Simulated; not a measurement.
## Zr3NbN4 (random rock-salt alloy of NbN and ZrN): energy less the lowest against volume, fitted and tested on a withheld row

System: Zr3NbN4 (random rock-salt alloy of NbN and ZrN), 24 Zr, 32 N and 8 Nb in the cell. Rock-salt NbN, 2 x 2 x 2 conventional cells, 24 of 32 Nb sites given to Zr at random (x = 0.750), lattice by Vegard's rule (a = 4.53 A); displaced by a Gaussian of 0.02 A. From the study “Scanning the volume in random rock-salt alloy of NbN and ZrN”.

Method: Kohn-Sham DFT, LDA, PAW set soft_1, plane waves. With the ions carried along unrelaxed the modulus tends to lie above the relaxed one.

The atoms were relaxed once at the start and then carried along with the cell. A modulus read from these rows is that of clamped ions, which lies above the relaxed one where the sites aren't fixed by symmetry.

Computed values, one withheld:

| volume (Å³/atom) | energy less the lowest (meV/atom) |
| --- | --- |
| 10.576 | ? |
| 10.924 | 8.2 |
| 11.273 | 0.0 |
| 11.621 | 11.6 |
| 11.97 | 40.1 |
| 12.319 | 82.8 |
| 12.667 | 137.6 |

**Question.** What energy less the lowest should the row at volume = 10.576 Å³/atom hold? Fit a suitable law to the other rows.

**Law.** Energy against volume follows the Birch–Murnaghan form, which is a polynomial in the Eulerian strain: third order, a cubic in t = (V/11.621)^(−2/3) − 1. In symbols, E = c0 + c1 t + c2 t² + c3 t³, with energy less the lowest in meV/atom.

**Fit.** Least squares on 6 rows gives c0 = 11.607, c1 = -1023.37, c2 = 22253.7 and c3 = 3132.18.

| volume (Å³/atom) | t | computed | fit | computed − fit |
| --- | --- | --- | --- | --- |
| 10.924 | 0.042096 | 8.2 | 8.20 | 0.00 |
| 11.273 | 0.020476 | 0.0 | 0.01 | -0.01 |
| 11.621 | 0 | 11.6 | 11.61 | -0.01 |
| 11.97 | -0.019533 | 40.1 | 40.06 | 0.04 |
| 12.319 | -0.03814 | 82.8 | 82.84 | -0.04 |
| 12.667 | -0.055838 | 137.6 | 137.59 | 0.01 |

The slope vanishes at t = 0.02288, so the minimum lies at V = 11.621 × (1 + t)^(−3/2) = 11.23 Å³/atom. There B = V d²E/dV² = (4/9)(1 + t)² (d²E/dt²) / V = 298 GPa.

Shape and fractional positions are held, so this modulus can lie above that of a cell free to relax.

**Prediction.** At volume = 10.576 Å³/atom, t = 0.064833, so the law predicts 39.65 meV/atom. The computed value is 39.7 meV/atom, within one unit of its last digit of the prediction. The row lies beyond the fitted rows, so this is an extrapolation. The miss is of the size of the rounding of the printed values.

Wall times in the study that this comes from, which may hold more runs than are used here (single point, LDA, Zr3NbN4, 64 atoms, k-mesh 2×2×2, cutoff 420 eV): 7 runs, 45 to 61 s each, on 4 threads of Arm Neoverse V2, shared host.

[Hosts, paths, dates, database ids (printed as entryN), source tags and the programs' standing remarks are cut or masked in the printed files.]

[Scripts of this kind were picked in part by their result: those with far moves, changed bonds, near-zero gaps or large misses at database cells are mostly left out.]
